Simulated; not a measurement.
# Photoemission of NH bridging a bond of graphene in every 14 sites, part 2 of 5

Aim: core-level components, unfolded bands and work function of NH bridging a bond of graphene in every 14 sites.

DFT, PBE, plane-wave PAW, default files, scalar-relativistic.

So far, work function, upper face (eV): step 2 (the plain sheet) 4.25.

### Step 3. Relaxing the atoms

System of this step: HC14N. The cell holds 16 atoms: 1 H, 1 N and 14 C. Cell: a = 6.527 Å, b = 6.527 Å, c = 16.378 Å, α = 90.0°, β = 90.0°, γ = 120.0°. It derives from C. How the cell was made: modified sheet; group set over a bond; group: NH. Vacuum lies along c.

The cut or typed positions aren't at rest, and spectra shift with geometry, so the relaxation comes first. A dipole correction cancels the field between unlike faces.

File input.yaml:

```yaml
crystal:
  lattice:
    - [6.1675, 2.1364846711, 0.0]
    - [-4.934, 4.2729693423, 0.0]
    - [0.0, 0.0, 16.378092539]
  atoms:
    - { symbol: H, position: [0.216665101, 0.146785743, 0.572599802], spin: 0.3 }
    - { symbol: "N", position: [0.218191076, 0.143647209, 0.508157802], spin: 0.3 }
    - { symbol: C, position: [0.095306867, 0.61459336, 0.429927814] }
    - { symbol: C, position: [0.95098511, 0.190719111, 0.429259285], spin: 0.3 }
    - { symbol: C, position: [0.190429613, 0.237654781, 0.429127811], spin: 0.3 }
    - { symbol: C, position: [0.332441033, 0.665232382, 0.428872445], spin: 0.3 }
    - { symbol: C, position: [0.810893974, 0.761973227, 0.428866746] }
    - { symbol: C, position: [0.239134724, 0.044764179, 0.428863208], spin: 0.3 }
    - { symbol: C, position: [0.521290105, 0.904414796, 0.428742943] }
    - { symbol: C, position: [0.61559904, 0.523345846, 0.428579124], spin: 0.3 }
    - { symbol: C, position: [0.050425385, 0.811780321, 0.428423556], spin: 0.3 }
    - { symbol: C, position: [0.664493142, 0.333685798, 0.428395448] }
    - { symbol: C, position: [0.902398033, 0.380223729, 0.428251589], spin: 0.3 }
    - { symbol: C, position: [0.480355619, 0.096480194, 0.427896754], spin: 0.3 }
    - { symbol: C, position: [0.38271049, 0.475641446, 0.427860336], spin: 0.3 }
    - { symbol: C, position: [0.75742679, 0.953851883, 0.427400198], spin: 0.3 }
magnetization:
  spin_polarized: true
kpoints:
  mp_grid: { grid: [6, 6, 1] }
scf:
  occupations: { method: fermi_dirac, width: 0.03 }
  n_extra_bands: 13
hamiltonian:
  xc: pbe
  pseudopotentials: { kind: paw }
output:
  forces: true
  write_potential: true
  volumetric_format: []
efield:
  axis: 3
  dipole_correction: true
relax:
  f_tol: 0.03
  max_steps: 45
```

Started as:

```console
> dft run input.yaml --threads 8 --pin off --max-ram 12288MiB --backend cpu --events-out ev --progress --plain --runs-dir out
```

Numbers of over 12 decimals in the logs are rounded to 6 here.

Log:

```text
Warning: the band count 44 (scf.n_extra_bands) hosts the net moment |M| = 3.6000 μB (N_el = 62) but caps the reachable moment at 2·n_bands − N_el = 26.0000 μB, below the 49 bands that the automatic rule leaves for it — a moment growing past the seed, or the majority channel's smearing tail, pins there with fewer empty majority states than that count leaves; raise or omit scf.n_extra_bands unless the cap is intended
[...]
Crystal: 16 atoms, lattice volume = 604.269 Å³
Basis set: ecut = 420 eV, 11731 PW (Γ), exchange–correlation on 90×90×240 points (8 copies of the dense FFT grid, shifted against one another)
Bands: 44, of which v1, the nominal top of the filled ones, is band 31 counted from 1 (30 counted from 0)
Symmetry: 1 space group operations
k-points: 20 of 36 (time reversal used)
[...]
Starting moments: Σ|m| = 3.6 μB on 12 of 16 sites
[...]
SCF iter   1: F=—  HF=-3916.467259 eV  |F-HF|=—  |Δ(HF+E_count)|=         —  Δρ=3.67e-2 (↑2.83e-2 ↓3.67e-2)  dr2=2.25e1  dr2_m=4.71e-1  M=0.137 μB ∫|m|=0.424 μB  β_m=0.30  ethr=3.10e-3  p=-0.000 e·Å  D=-3.62e-8 V/Å  ΔV_dip=0.00 eV  dr2_dipole=4.47e-3  V_vac-E_F(+/−)=8.24/8.24 eV  ⟨swp⟩=15.7  Hψ=12498  notcnv=0  defer=27
efield: sawtooth ramp at fractional position 0.9500 (placed from the atoms, in the widest stretch of the axis that holds none; the zero of the levels goes with the place), width 0.1000; the density the first Hamiltonian is built on has a dipole p = -0.000 e·Å; the dipole correction subtracts the counter field D = -3.62e-8 V/Å, which shifts the + side's vacuum level by +0.00 eV against the − side's; the planar-averaged density in the ramp window peaks in size at 5.8e-7 e/Å³
[...]
spin=Collinear: LDOS preconditioning applied to the charge; magnetization (m = ρ↑ − ρ↓) channel mixes plain (no charge-response kernel on spin).
SCF iter   2: F=—  HF=-3910.514194 eV  |F-HF|=—  |Δ(HF+E_count)|=    5.95e0  Δρ=2.25e-2 (↑1.70e-2 ↓2.25e-2)  dr2=7.45e0  dr2_m=2.45e-1  M=0.078 μB ∫|m|=0.343 μB  β_m=0.30  ethr=3.10e-3  p=0.091 e·Å  D=2.73e-2 V/Å  ΔV_dip=-0.45 eV  dr2_dipole=1.34e-3  V_vac-E_F(+/−)=6.06/6.51 eV  ⟨swp⟩=3.7  Hψ=3852  notcnv=0  defer=284  κ⁻¹=1.0e0(r=1)
[...]
spin=Collinear: Resta preconditioning applied to the charge; magnetization (m = ρ↑ − ρ↓) channel mixes plain (no charge-response kernel on spin).
SCF iter   3: F=—  HF=-3908.002609 eV  |F-HF|=—  |Δ(HF+E_count)|=    2.51e0  Δρ=6.77e-3 (↑6.25e-3 ↓6.77e-3)  dr2=2.03e-1  dr2_m=1.26e-1  M=0.044 μB ∫|m|=0.280 μB  β_m=0.30  ethr=3.10e-3  p=0.203 e·Å  D=6.08e-2 V/Å  ΔV_dip=-1.00 eV  dr2_dipole=4.47e-3  V_vac-E_F(+/−)=3.30/4.30 eV  ⟨swp⟩=9.0  Hψ=6728  notcnv=0  defer=238  κ⁻¹=1.3e-2(r=2)
[...]
SCF iter   7: F=—  HF=-3908.114742 eV  |F-HF|=—  |Δ(HF+E_count)|=   7.53e-3  Δρ=1.31e-3 (↑1.29e-3 ↓1.31e-3)  dr2=1.73e-4  dr2_m=9.29e-3  M=0.008 μB ∫|m|=0.162 μB  β_m=0.31  ethr=2.08e-6  p=0.147 e·Å  D=4.39e-2 V/Å  ΔV_dip=-0.72 eV  dr2_dipole=7.49e-7  V_vac-E_F(+/−)=3.42/4.14 eV  ⟨swp⟩=4.2  Hψ=3366  notcnv=0  defer=226
[...]
spin-set hold released at iteration 7 (site moments contracting): the magnetisation degrees of freedom join the quasi-Newton model from the next iteration; the mixer history was flushed
SCF iter   8: F=—  HF=-3908.118661 eV  |F-HF|=—  |Δ(HF+E_count)|=   3.92e-3  Δρ=9.45e-4 (↑9.38e-4 ↓9.45e-4)  dr2=6.43e-5  dr2_m=4.89e-3  M=0.006 μB ∫|m|=0.145 μB  β_m=0.65  ethr=2.78e-7  p=0.147 e·Å  D=4.41e-2 V/Å  ΔV_dip=-0.72 eV  dr2_dipole=6.48e-7  V_vac-E_F(+/−)=3.41/4.14 eV  ⟨swp⟩=2.4  Hψ=3022  notcnv=0  defer=220
density mixer auto → msr1: gapped (density of states about μ 0.23 of a free-electron gas's, 50 screened modes)
SCF iter   9: F=—  HF=-3908.123293 eV  |F-HF|=—  |Δ(HF+E_count)|=   4.63e-3  Δρ=1.57e-4 (↑1.51e-4 ↓1.57e-4)  dr2=1.42e-4  dr2_m=1.10e-4  M=0.000 μB ∫|m|=0.082 μB  β_m=0.75  ethr=1.04e-7  p=0.149 e·Å  D=4.47e-2 V/Å  ΔV_dip=-0.73 eV  dr2_dipole=5.02e-6  V_vac-E_F(+/−)=3.41/4.14 eV  ⟨swp⟩=3.8  Hψ=4310  notcnv=0  defer=219
[...]
SCF iter  16: F=-3908.123569 eV  HF=-3908.123569 eV  |F-HF|=2.00e-9  |Δ(HF+E_count)|=   9.51e-8  Δρ=1.49e-6 (↑9.59e-7 ↓1.49e-6)  dr2=1.06e-8  dr2_m=7.12e-9  M=-0.000 μB ∫|m|=0.000 μB  ethr=2.54e-10  p=0.148 e·Å  D=4.44e-2 V/Å  ΔV_dip=-0.73 eV  dr2_dipole=7.16e-11  V_vac-E_F(+/−)=3.41/4.14 eV  ⟨swp⟩=7.1  Hψ=11821  notcnv=0
WARN: the starting moments were not kept: the SCF closed with an absolute magnetisation of 3.0e-4 μB, where they sum to 3.6 μB in size (12 sites). That is at most 0.1 of that sum. Measured as dr2_m measures the in/out step, that magnetisation stands 8.6e-9 eV from none, at or under the dr2_threshold of 2.3e-5 eV: it is no larger than a step whose dr2_m would equal this threshold. The system may hold no moment; this S [...]
SCF 1 converged in 16 iterations: F = -3908.123569 eV  dr2 = 1.06e-8
[...]
relax step   1: F+E_penalty+E_count = -3908.12356884 eV  Δ(F+E_penalty+E_count) = +0.000e0 eV  max|allowed force component| = 4.720e0 eV/Å  Δτ_max = 0.0000 Å  (16 SCF iters, dr2 threshold 2.25e-5 eV, accepted)
[...]
Starting moments: Σ|m| = 3.6 μB on 12 of 16 sites; this step starts from the density that it was given
[...]
iter 1 solved again at ethr=1.11e-3 eV; its pass at ethr=3.10e-3 eV (dr2=6.88e-1 eV) is discarded
SCF iter   1: F=—  HF=-3909.559636 eV  |F-HF|=—  |Δ(HF+E_count)|=         —  Δρ=7.78e-3 (↑7.22e-3 ↓7.78e-3)  dr2=6.96e-1  dr2_m=6.26e-3  M=-0.000 μB ∫|m|=0.061 μB  β_m=0.30  ethr=1.11e-3  p=0.148 e·Å  D=4.44e-2 V/Å  ΔV_dip=-0.73 eV  dr2_dipole=1.63e-5  V_vac-E_F(+/−)=3.58/4.30 eV  ⟨swp⟩=1.1  Hψ=10161  notcnv=0  defer=211
efield: sawtooth ramp at fractional position 0.9500 (handed on by an earlier solve), width 0.1000; the density the first Hamiltonian is built on has a dipole p = 0.148 e·Å; the dipole correction subtracts the counter field D = 4.44e-2 V/Å, which shifts the + side's vacuum level by -0.73 eV against the − side's; the planar-averaged density in the ramp window peaks in size at 3.8e-7 e/Å³
[...]
SCF iter   2: F=—  HF=-3909.422324 eV  |F-HF|=—  |Δ(HF+E_count)|=   1.37e-1  Δρ=4.97e-3 (↑4.59e-3 ↓4.97e-3)  dr2=2.19e-1  dr2_m=3.63e-3  M=-0.000 μB ∫|m|=0.042 μB  β_m=0.30  ethr=1.11e-3  p=0.155 e·Å  D=4.63e-2 V/Å  ΔV_dip=-0.76 eV  dr2_dipole=3.17e-4  V_vac-E_F(+/−)=3.60/4.35 eV  ⟨swp⟩=2.6  Hψ=2289  notcnv=0  defer=211  κ⁻¹=1.0e0(r=1)
[...]
SCF 3 converged in 8 iterations: F = -3909.687669 eV  dr2 = 4.98e-8
[...]
relax step   3: F+E_penalty+E_count = -3909.68766936 eV  Δ(F+E_penalty+E_count) = -2.909e-1 eV  max|allowed force component| = 1.340e0 eV/Å  Δτ_max = 0.1486 Å  (8 SCF iters, dr2 threshold 1.00e-4 eV, accepted)
[... from here on, the SCF cycles and remarks between the steps are left out ...]
relax step   4: F+E_penalty+E_count = -3909.77457633 eV  Δ(F+E_penalty+E_count) = -8.691e-2 eV  max|allowed force component| = 7.750e-1 eV/Å  Δτ_max = 0.1101 Å  (9 SCF iters, dr2 threshold 1.00e-4 eV, accepted)
relax step   5: F+E_penalty+E_count = -3909.93887879 eV  Δ(F+E_penalty+E_count) = -1.643e-1 eV  max|allowed force component| = 2.835e0 eV/Å  Δτ_max = 0.1951 Å  (9 SCF iters, dr2 threshold 1.00e-4 eV, accepted)
relax step   6: F+E_penalty+E_count = -3910.12224046 eV  Δ(F+E_penalty+E_count) = -1.834e-1 eV  max|allowed force component| = 4.052e0 eV/Å  Δτ_max = 0.1947 Å  (9 SCF iters, dr2 threshold 1.00e-4 eV, accepted)
relax step   7: F+E_penalty+E_count = -3910.43047845 eV  Δ(F+E_penalty+E_count) = -3.082e-1 eV  max|allowed force component| = 2.102e0 eV/Å  Δτ_max = 0.2000 Å  (9 SCF iters, dr2 threshold 1.00e-4 eV, accepted)
relax step   8: F+E_penalty+E_count = -3910.57020337 eV  Δ(F+E_penalty+E_count) = -1.397e-1 eV  max|allowed force component| = 9.549e-1 eV/Å  Δτ_max = 0.1994 Å  (9 SCF iters, dr2 threshold 1.00e-4 eV, accepted)
relax step   9: F+E_penalty+E_count = -3910.58662964 eV  Δ(F+E_penalty+E_count) = -1.643e-2 eV  max|allowed force component| = 2.602e-1 eV/Å  Δτ_max = 0.1271 Å  (9 SCF iters, dr2 threshold 1.00e-4 eV, accepted)
relax step  10: F+E_penalty+E_count = -3910.59539209 eV  Δ(F+E_penalty+E_count) = -8.762e-3 eV  max|allowed force component| = 1.016e-1 eV/Å  Δτ_max = 0.0417 Å  (10 SCF iters, dr2 threshold 5.03e-6 eV, accepted)
relax step  11: F+E_penalty+E_count = -3910.59854699 eV  Δ(F+E_penalty+E_count) = -3.155e-3 eV  max|allowed force component| = 5.830e-2 eV/Å  Δτ_max = 0.0120 Å  (11 SCF iters, accepted)
SCF iter   1: F=—  HF=-3910.598948 eV  |F-HF|=—  |Δ(HF+E_count)|=         —  Δρ=2.24e-4 (↑1.88e-4 ↓2.24e-4)  dr2=4.15e-4  dr2_m=1.12e-5  M=0.000 μB ∫|m|=0.002 μB  β_m=0.30  ethr=1.05e-5  p=-0.026 e·Å  D=-7.81e-3 V/Å  ΔV_dip=0.13 eV  dr2_dipole=2.64e-7  V_vac-E_F(+/−)=4.44/4.31 eV  ⟨swp⟩=2.0  Hψ=3902  notcnv=0  defer=258
[...]
SCF iter  10: F=-3910.598749 eV  HF=-3910.598749 eV  |F-HF|=8.19e-12  |Δ(HF+E_count)|=  8.37e-11  Δρ=6.18e-8 (↑5.19e-8 ↓6.18e-8)  dr2=4.16e-12  dr2_m=1.61e-11  M=0.000 μB ∫|m|=0.000 μB  ethr=1.00e-12  p=-0.026 e·Å  D=-7.75e-3 V/Å  ΔV_dip=0.13 eV  dr2_dipole=2.61e-15  V_vac-E_F(+/−)=4.43/4.31 eV  ⟨swp⟩=4.8  Hψ=8585  notcnv=0
[...]
SCF 12 converged in 10 iterations: F = -3910.598749 eV  dr2 = 4.16e-12
relax step  12: F+E_penalty+E_count = -3910.59874905 eV  Δ(F+E_penalty+E_count) = -2.021e-4 eV  max|allowed force component| = 9.189e-3 eV/Å  Δτ_max = 0.0078 Å  (10 SCF iters, accepted)
NSCF: frozen V_eff on 20 k-points
the band table was solved once a step of the walk had ended and its energy, with any forces and stress, was formed, with the checks that follow a solve (13213 applications of the Hamiltonian). They found nothing against the state; the energy, forces and stress were not computed again (output.eigenvalues in the input reference)
[...]
SCF converged after 10 iterations
Stability not checked: this state was not tested for a lower state beside it, because the mixer in use, unlike msr1, does not test its closes by its own steps (another_mixer; see scf.mixing.algorithm and scf.lower_state_search)
Magnetization: 0.0000 μB (31.0000 up, 31.0000 down)
Absolute magnetization: 0.0000 μB (∫|ρ↑−ρ↓|, with the PAW one-centre terms)
[...]
Per-site moments (μB) at R_I (Å): [(-2.3648501393042608e-7, 0.424133), (4.905748374361201e-7, 0.424133), (2.711694476781319e-7, 0.574674), (2.0723907338460158e-7, 0.578903), (-2.290043631830752e-7, 0.604299), (-3.0195159374967586e-7, 0.573562), (2.7540816733282833e-7, 0.583608), (-4.674408037763682e-8, 0.604813), (1.1294292255860378e-7, 0.577522), (-2.9136287206521754e-7, 0.582899), (-2.634968628291081e-7, 0.574674), (9.976286782709816e-8, 0.578434), (-1.3943503968768965e-7, 0.578903), (-1.2341931762363083e-7, 0.577522), (3.701911075956748e-7, 0.573562), (-1.6085304311568915e-7, 0.579440)]
Free energy (F): -3910.598749 eV
[...]
Internal energy: -3910.598046 eV  (E = F + TS)
E sigma→0 (E₀):  -3910.598397 eV
Entropy (-TS):   -0.000704 eV (-0.044 meV/atom)
Fermi energy:    -1.861055 eV
Dipole field:    D = -0.007749 V/Å  (p = -0.025876 e·Å, saw-weighted, corrected)
Work function:   Φ+ = 4.4343 eV   Φ− = 4.3074 eV
Levels:          The Fermi level and band energies are counted from a zero that moves with the ramp; work functions are not
[...]
--- Forces (eV/Å), atoms counted from 1 ---
  atom   1  H      0.00116568     0.00363041    -0.00273299
  atom   2  N     -0.00231626    -0.00461558    -0.00428212
  atom   3  C     -0.00339804    -0.00123939     0.00217626
  atom   4  C     -0.00737522    -0.00918944     0.00187877
  atom   5  C      0.00546134     0.00300666     0.00168019
  atom   6  C      0.00295755     0.00098177     0.00015823
  atom   7  C      0.00267567    -0.00203109    -0.00248854
  atom   8  C      0.00233723     0.00453285    -0.00397352
  atom   9  C      0.00216196    -0.00091631     0.00064225
  atom  10  C     -0.00254147     0.00247331    -0.00263718
  atom  11  C     -0.00064439    -0.00895207     0.00341115
  atom  12  C      0.00237897    -0.00469654     0.00074606
  atom  13  C     -0.00093816    -0.00101460     0.00108996
  atom  14  C      0.00092017     0.00812294     0.00316009
  atom  15  C      0.00019543     0.00790706     0.00334633
  atom  16  C     -0.00304032     0.00199993    -0.00217807
  max |Σ_I F_I| component: 3.14e-6 eV/Å
--- Band table (eV; the first three rows and the last of 40) ---
  k-point 0 ↑: bands = [... 27 lower, -5.0318, -4.7031, -4.2244, -3.6617, -0.0752, 1.5002, 2.0329, 2.0579, ... 9 higher]
  k-point 1 ↑: bands = [... 27 lower, -5.1171, -4.6259, -4.2094, -3.4791, -0.1814, 0.8660, 1.6093, 1.7010, ... 9 higher]
  k-point 2 ↑: bands = [... 27 lower, -5.0761, -4.1335, -3.8162, -3.2121, -0.5288, -0.0741, 1.2149, 1.9503, ... 9 higher]
  k-point 19 ↓: bands = [... 27 lower, -4.9744, -4.1880, -3.4862, -1.9483, -1.7741, -0.2844, 0.8030, 2.4625, ... 9 higher]
--- Relaxed structure (12 steps of the walk, 12 accepted, 0 SCFs on fresh bases) ---
  F+E_penalty+E_count = -3910.59874905 eV   max|allowed force component| = 9.189e-3 eV/Å
  atoms:
    - { symbol: H, position: [0.068572, 0.045400, 0.549974] }
    - { symbol: N, position: [0.232918, 0.155056, 0.525398] }
    - { symbol: C, position: [0.102856, 0.624322, 0.425133] }
    - { symbol: C, position: [0.956836, 0.196337, 0.427892] }
    - { symbol: C, position: [0.198207, 0.250091, 0.446588] }
    - { symbol: C, position: [0.343822, 0.673361, 0.424942] }
    - { symbol: C, position: [0.818817, 0.766427, 0.426316] }
    - { symbol: C, position: [0.248701, 0.047716, 0.446471] }
    - { symbol: C, position: [0.535030, 0.913052, 0.422807] }
    - { symbol: C, position: [0.627429, 0.531046, 0.426554] }
    - { symbol: C, position: [0.053605, 0.808578, 0.429254] }
    - { symbol: C, position: [0.673813, 0.337526, 0.425095] }
    - { symbol: C, position: [0.911705, 0.384859, 0.423096] }
    - { symbol: C, position: [0.490369, 0.101335, 0.427786] }
    - { symbol: C, position: [0.393353, 0.489731, 0.429174] }
    - { symbol: C, position: [0.772712, 0.959956, 0.424747] }
```

Run time: 7.7 min. Hardware: 8 threads of Arm Neoverse N1, shared host; peak memory 2 GiB; 60 min of CPU time.

Relaxation path:

```
step  energy less that of the first step (eV)  largest force component (eV/Å)
   1                                   0.0000                          4.7200
   2                                  -1.2732                          2.0585
   3                                  -1.5641                          1.3396
   4                                  -1.6510                          0.7750
   5                                  -1.8153                          2.8354
   6                                  -1.9987                          4.0522
   7                                  -2.3069                          2.1017
   8                                  -2.4466                          0.9549
   9                                  -2.4631                          0.2602
  10                                  -2.4718                          0.1016
  11                                  -2.4750                          0.0583
  12                                  -2.4752                          0.0092
```

The atoms that moved most (Å):

```
atom      dx      dy      dz  length
  H1  -0.413  -0.750  -0.371   0.933
  N2   0.035   0.080   0.282   0.296
  C5  -0.013   0.070   0.286   0.295
  C8   0.044   0.033   0.288   0.294
  C9   0.042   0.066  -0.097   0.125
 C13   0.035   0.040  -0.084   0.099
  C3  -0.001   0.058  -0.079   0.097
 C16   0.064   0.059  -0.043   0.097
```

Numbers from this step:

```yaml
free_energy: -3910.5987 eV
energy_at_zero_smearing: -3910.5984 eV
smearing_term_ts: 7.04e-4 eV
fermi_energy: -1.861 eV
symmetry_operations: 1
gap_on_the_k_mesh: 0.1742 eV
ionisation_potential_upper_face: 4.521 eV
upper_vacuum_level_less_the_lowest_empty_level_kohn_sham_affinity: 4.347 eV
ionisation_potential_lower_face: 4.395 eV
```

The relaxation ends 155 meV an atom lower, with a largest force component of 0.0092 eV/Å. The starting moments have collapsed: the run ends non-magnetic.

[end of part 2 of 5]

[Logs are printed without paths, hosts, clocks, repeated set-up lines and the standing remarks that a program may print on its own settings, such as how far it seeks lower states.]

[Hosts, paths, dates, database ids (printed as entryN), source tags and the programs' standing remarks are cut or masked in the printed files.]

[Maps of the electrostatic potential energy from the program leave out the sawtooth potential of an applied field or a dipole correction, so their vacuum need not be flat; work functions include it.]
